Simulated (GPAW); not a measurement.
# Work function of Nb2CS2 MXene monolayer at several levels, part 2 of 2

How far do functional and basis move the work function of Nb2CS2 MXene monolayer?

GPAW 26.7.0; GPAW, PAW setups; layer in a repeated cell with vacuum, relaxation of atoms and in-plane cell (the session's first sound run).

So far, upper work function (eV): step 3 (plane waves, PBE) 5.57; step 4 (OptPBE vdW: xc = "optPBE-vdW", GPAW, PAW setups, GPAW) 5.81; step 5 (self-consistent run: xc = "revPBE") 5.48; step 6 (self-consistent run: xc = "vdW-DF2", GPAW, PAW setups, GPAW) 5.97.

## 7. Self-consistent run: xc = "LDA"

Level of this step: GPAW, PAW setups; slab in vacuum (GPAW).

The same geometry under LDA, to see how far the functional moves the levels against the vacuum.

Contents of run.py:

```python
import json
import numpy as np
from ase import Atoms
from gpaw import GPAW, PW

slab = Atoms(
    ['S', 'Nb', 'C', 'Nb', 'S'],
    positions=[
        [-0.00000, 1.89223, 8.00000],
        [1.63872, 0.94611, 9.63652],
        [0.00000, 0.00000, 10.82744],
        [-0.00000, 1.89223, 12.01835],
        [1.63872, 0.94611, 13.65487]],
    cell=[[3.27744, -0.0, 0.0], [-1.63872, 2.83835, 0.0], [0.0, 0.0, 21.6549]],
    pbc=[True, True, False])

slab.calc = GPAW(mode=PW(500), xc='LDA', kpts={'size': (12, 12, 1), 'gamma': True},
                 occupations={'name': 'fermi-dirac', 'width': 0.05}, nbands='160%',
                 convergence={'density': 1e-05}, maxiter=200,
                 poissonsolver={'dipolelayer': 'xy'},
                 symmetry={'tolerance': 1e-3}, txt='slab.txt')
result = {}
energy = slab.get_potential_energy()
fermi = slab.calc.get_fermi_level()
v = slab.calc.get_electrostatic_potential().mean((0, 1)) - fermi
n = slab.calc.get_pseudo_density().mean((0, 1))
L = slab.cell[2, 2]
z = np.arange(len(v)) * L / len(v)
low, high = slab.positions[:, 2].min(), slab.positions[:, 2].max()
below, above = np.interp([low - 5.8, high + 5.8], z, v)
slopes = [np.interp(x, z, np.gradient(v, z)) for x in (low - 5.8, high + 5.8)]
eps = np.array([[slab.calc.get_eigenvalues(k, s) for k in range(len(slab.calc.get_ibz_k_points()))]
                for s in range(slab.calc.get_number_of_spins())]) - fermi
top, bottom = eps[eps < 0].max(), eps[eps > 0].min()
dipole = slab.get_dipole_moment()[2]
print(f'energy {energy:.4f} eV, Fermi level {fermi:.4f} eV, dipole {dipole:.5f} e A')
print(f'potential 5.8 A off the faces, from the Fermi level: lower {below:.4f} eV, upper {above:.4f} eV')
print(f'slope of the potential there: lower {slopes[0]:.5f}, upper {slopes[1]:.5f} eV/A')
print(f'nearest levels on the mesh: {top:.4f} and {bottom:.4f} eV')
print('magnetic moment', round(slab.get_magnetic_moment(), 3))
result.update(energy=energy, fermi=fermi, dipole=dipole, below=below, above=above, slopes=slopes, edges=[top, bottom],
              z=z.tolist(), v=v.tolist(), n=n.tolist(), positions=slab.positions.tolist(),
              forces=slab.get_forces(apply_constraint=False).tolist(), moments=slab.get_magnetic_moments().tolist())
json.dump(result, open('result.json', 'w'))
```

Command:

```sh
$ OMP_NUM_THREADS=1 OPENBLAS_NUM_THREADS=1 python run.py
```

The program printed:

```text
energy -47.1689 eV, Fermi level -0.0393 eV, dipole -0.00045 e A
potential 5.8 A off the faces, from the Fermi level: lower 5.7978 eV, upper 5.8066 eV
slope of the potential there: lower 0.00004, upper -0.00004 eV/A
nearest levels on the mesh: -0.0304 and 0.0173 eV
magnetic moment 0.0
```

It took 67 s on 1 thread of Arm Neoverse V2, shared host; peak memory 0.26 GiB.

Numbers from this step:

```
dipole along the normal                    : -4.47e-4 e·Å
levels nearest the Fermi level on the mesh : -0.03043, 0.01734 eV from the Fermi level
upper work function                        : 5.807 eV
lower work function                        : 5.798 eV
```

The electrostatic potential energy of an electron (without an applied field's), less the Fermi level, planar mean oscillates, so the rows of the table below give means over windows of 1.74 Å about each position, cut where the curve ends. Its maxima inside the range that stand out by 2 % of the span (Å: eV): 8.7: -4.77, 10.4: -8.29, 11.2: -8.29, 13.0: -4.77. Its minima: 8.0: -17.2, 9.7: -21.3, 10.8: -11.6, 12.0: -21.3, 13.6: -17.2.

Table of electrostatic potential energy of an electron (without an applied field's), less the Fermi level, planar mean by z; means over each step:

z (Å), electrostatic potential energy of an electron (without an applied field's), less the Fermi level, planar mean (eV) and a bar from the least value:
```
     0.87        5.8 ##############################
     2.61        5.8 ##############################
     4.35        5.8 ##############################
     6.09        5.5 #############################
     7.83       -7.0 ##########
     9.57      -13.4 
    11.31      -13.0 #
    13.05      -11.2 ###
    14.79        2.3 #########################
    16.53        5.8 ##############################
    18.27        5.8 ##############################
    20.01        5.8 ##############################
```

The upper face's work function is 5.807 eV, against 5.574 eV in the first plane-wave PBE run at this geometry.

## 8. Self-consistent run: xc = "RPBE"

The same geometry under RPBE, to see how far the functional moves the levels against the vacuum.

run.py, as its differences from that of step 7:

```diff
@@ -16,3 +16,3 @@
 
-slab.calc = GPAW(mode=PW(500), xc='LDA', kpts={'size': (12, 12, 1), 'gamma': True},
+slab.calc = GPAW(mode=PW(500), xc='RPBE', kpts={'size': (12, 12, 1), 'gamma': True},
                  occupations={'name': 'fermi-dirac', 'width': 0.05}, nbands='160%',
```

The program printed:

```text
energy -40.5532 eV, Fermi level 0.2853 eV, dipole -0.00045 e A
potential 5.8 A off the faces, from the Fermi level: lower 5.4756 eV, upper 5.4844 eV
slope of the potential there: lower 0.00004, upper -0.00004 eV/A
nearest levels on the mesh: -0.0781 and 0.0255 eV
magnetic moment 0.0
```

The job ended after 71 s (1 thread; peak memory 0.26 GiB).

This step gave:

- dipole along the normal: -4.48e-4 e·Å
- levels nearest the Fermi level on the mesh: -0.07811, 0.02549 eV from the Fermi level
- upper work function: 5.484 eV
- lower work function: 5.476 eV

The electrostatic potential energy of an electron (without an applied field's), less the Fermi level, planar mean by z:

```tsv
z (Å)	electrostatic potential energy of an electron (without an applied field's), less the Fermi level, planar mean (eV)
0.0	5.48
0.5	5.48
1.0	5.48
1.5	5.48
2.0	5.48
2.5	5.48
3.0	5.48
3.5	5.48
4.0	5.48
4.5	5.47
5.0	5.47
5.5	5.46
6.0	5.39
6.5	5.06
7.0	3.45
7.5	-3.83
8.0	-17.3
8.5	-6.82
9.0	-8.14
9.5	-20.5
10.0	-15.6
10.5	-8.98
11.0	-10.5
11.5	-11.8
12.0	-21.6
12.5	-11.9
13.0	-5.29
13.5	-15.5
14.0	-8.47
14.5	2.21
15.0	4.81
15.5	5.34
16.0	5.45
16.5	5.48
17.0	5.48
17.5	5.48
18.0	5.48
18.5	5.48
19.0	5.48
19.5	5.48
20.0	5.48
20.5	5.48
21.0	5.48
21.5	5.48
```

The upper face's work function is 5.484 eV, against 5.574 eV in the first plane-wave PBE run at this geometry.

## 9. Real-space grid: mode = "fd"

A real-space grid is a second complete basis, so it checks the plane-wave result.

run.py, as its differences from that of step 8:

```diff
@@ -3,3 +3,3 @@
 from ase import Atoms
-from gpaw import GPAW, PW
+from gpaw import GPAW
 
@@ -16,3 +16,3 @@
 
-slab.calc = GPAW(mode=PW(500), xc='RPBE', kpts={'size': (12, 12, 1), 'gamma': True},
+slab.calc = GPAW(mode='fd', h=0.18, xc='PBE', kpts={'size': (12, 12, 1), 'gamma': True},
                  occupations={'name': 'fermi-dirac', 'width': 0.05}, nbands='160%',
```

The program printed:

```text
energy -42.6766 eV, Fermi level -5.5702 eV, dipole -0.00046 e A
potential 5.8 A off the faces, from the Fermi level: lower 5.5658 eV, upper 5.5746 eV
slope of the potential there: lower -0.00000, upper 0.00000 eV/A
nearest levels on the mesh: -0.0660 and 0.0227 eV
magnetic moment 0.0
```

Run time: 3.6 min. Hardware: 1 thread; peak memory 0.66 GiB.

This step gave:

```
dipole along the normal                    : -4.60e-4 e·Å
levels nearest the Fermi level on the mesh : -0.06600, 0.02269 eV from the Fermi level
upper work function                        : 5.575 eV
lower work function                        : 5.566 eV
```

Table of electrostatic potential energy of an electron (without an applied field's), less the Fermi level, planar mean by z:

```tsv
z (Å)	electrostatic potential energy of an electron (without an applied field's), less the Fermi level, planar mean (eV)
0.0	5.57
0.5	5.57
1.0	5.57
1.5	5.57
2.0	5.57
2.5	5.57
3.0	5.57
3.5	5.57
4.0	5.57
4.5	5.56
5.0	5.56
5.5	5.55
6.0	5.48
6.5	5.16
7.0	3.53
7.5	-3.71
8.0	-17.2
8.5	-6.76
9.0	-8.08
9.5	-20.4
10.0	-15.5
10.5	-8.86
11.0	-10.4
11.5	-11.8
12.0	-21.6
12.5	-11.8
13.0	-5.15
13.5	-15.4
14.0	-8.40
14.5	2.26
15.0	4.90
15.5	5.44
16.0	5.55
16.5	5.57
17.0	5.57
17.5	5.57
18.0	5.57
18.5	5.57
19.0	5.57
19.5	5.57
20.0	5.57
20.5	5.57
21.0	5.57
21.5	5.57
```

The upper face's work function is 5.575 eV, against 5.574 eV in the first plane-wave PBE run at this geometry.

## 10. Atomic orbitals: mode = "lcao"

Atom-centred orbitals end a few angstrom from the surface, which tests how much the density's tail matters.

run.py, as its differences from that of step 9:

```diff
@@ -16,4 +16,4 @@
 
-slab.calc = GPAW(mode='fd', h=0.18, xc='PBE', kpts={'size': (12, 12, 1), 'gamma': True},
-                 occupations={'name': 'fermi-dirac', 'width': 0.05}, nbands='160%',
+slab.calc = GPAW(mode='lcao', basis='dzp', h=0.18, xc='PBE', kpts={'size': (12, 12, 1), 'gamma': True},
+                 occupations={'name': 'fermi-dirac', 'width': 0.05}, nbands='120%',
                  convergence={'density': 1e-05}, maxiter=200,
```

The program printed:

```text
energy -41.1224 eV, Fermi level -5.5935 eV, dipole -0.00046 e A
potential 5.8 A off the faces, from the Fermi level: lower 5.5891 eV, upper 5.5979 eV
slope of the potential there: lower 0.00000, upper 0.00000 eV/A
nearest levels on the mesh: -0.2539 and 0.0152 eV
magnetic moment 0.0
```

It took 4.4 min on 1 thread; peak memory 0.32 GiB.

This step gave:

- dipole along the normal: -4.61e-4 e·Å
- levels nearest the Fermi level on the mesh: -0.2539, 0.01521 eV from the Fermi level
- upper work function: 5.598 eV
- lower work function: 5.589 eV

The upper face's work function is 5.598 eV, against 5.574 eV in the first plane-wave PBE run at this geometry.

## 11. Cost and result by level

Times are for 1 thread of Arm Neoverse V2, shared host. Results by setting:

```tsv
no.	run	upper work function (eV)	lower work function (eV)	time	memory (GiB)
1	pw	5.574	5.566	72 s	0.26
2	optPBE vdW	5.812	5.803	87 s	0.45
3	revPBE	5.481	5.472	72 s	0.26
4	vdW DF2	5.972	5.963	89 s	0.45
5	LDA	5.807	5.798	67 s	0.26
6	RPBE	5.484	5.476	71 s	0.26
7	fd	5.575	5.566	3.6 min	0.66
8	lcao	5.598	5.589	4.4 min	0.32
```

## 12. Side by side

Results and costs are gathered.

This step: comparison of work functions, dipole and cost (GPAW 26.7.0).

Ladder, by row:

```tsv
step	code	work function, upper (eV)	work function, lower (eV)	dipole (e Å)	wall time (s)	peak memory (GiB)	threads
pw	GPAW	5.574	5.566	-4.48e-4	71.69	0.26	1
optPBE-vdW	GPAW	5.812	5.803	-4.47e-4	86.85	0.45	1
revPBE	GPAW	5.481	5.472	-4.48e-4	71.68	0.26	1
vdW-DF2	GPAW	5.972	5.963	-4.48e-4	89.09	0.45	1
LDA	GPAW	5.807	5.798	-4.47e-4	67.3	0.26	1
RPBE	GPAW	5.484	5.476	-4.48e-4	70.65	0.26	1
fd	GPAW	5.575	5.566	-4.60e-4	214	0.66	1
lcao	GPAW	5.598	5.589	-4.61e-4	264	0.32	1
```

## 13. A changed run

One more run, with changed settings.

This step: GPAW, PAW setups; slab in vacuum (GPAW 26.7.0).

run.py, as its differences from that of step 10:

```diff
@@ -3,3 +3,3 @@
 from ase import Atoms
-from gpaw import GPAW
+from gpaw import GPAW, PW
 
@@ -16,5 +16,5 @@
 
-slab.calc = GPAW(mode='lcao', basis='dzp', h=0.18, xc='PBE', kpts={'size': (12, 12, 1), 'gamma': True},
-                 occupations={'name': 'fermi-dirac', 'width': 0.05}, nbands='120%',
-                 convergence={'density': 1e-05}, maxiter=200,
+slab.calc = GPAW(mode=PW(500), xc='PBE', kpts={'size': (12, 12, 1), 'gamma': True},
+                 occupations={'name': 'fermi-dirac', 'width': 0.05}, nbands='160%',
+                 convergence={'density': 1e-05}, maxiter=3,
                  poissonsolver={'dipolelayer': 'xy'},
```

The program printed:

```text
gpaw.KohnShamConvergenceError
```

Wall time 21 s (1 thread); peak memory 0.26 GiB.

No converged result was reached; the numbers in the log don't describe the system.

The fault put into the input: too few SCF iterations (maxiter = 3).

## 14. What came out

| Item | Value |
| --- | --- |
| work function, upper and lower face | 5.574 and 5.566 eV |
| dipole along the normal | -4.5e-4 e Å |

In words: With plane waves and PBE the work function is 5.57 eV on the upper face and 5.57 eV on the lower. Over the sound runs of the table the upper face's work function spans 5.481 (revPBE) to 5.972 eV (vdW-DF2). The starting lattice was a guess from atomic radii; the relaxation moved it by 4 %. The small printed dipole stands for a step of 8.7 meV from the lower to the upper face, and the probes find 8.8 meV; values this small are near the numerical noise of both. The layer's cell and atoms come from the relaxation; spin-orbit coupling and temperature are left out.

[Logs are printed without paths, hosts, clocks, repeated set-up lines and the standing remarks that a program may print on its own settings, such as how far it seeks lower states.]

[Hosts, paths, dates, database ids (printed as entryN), source tags and the programs' standing remarks are cut or masked in the printed files.]
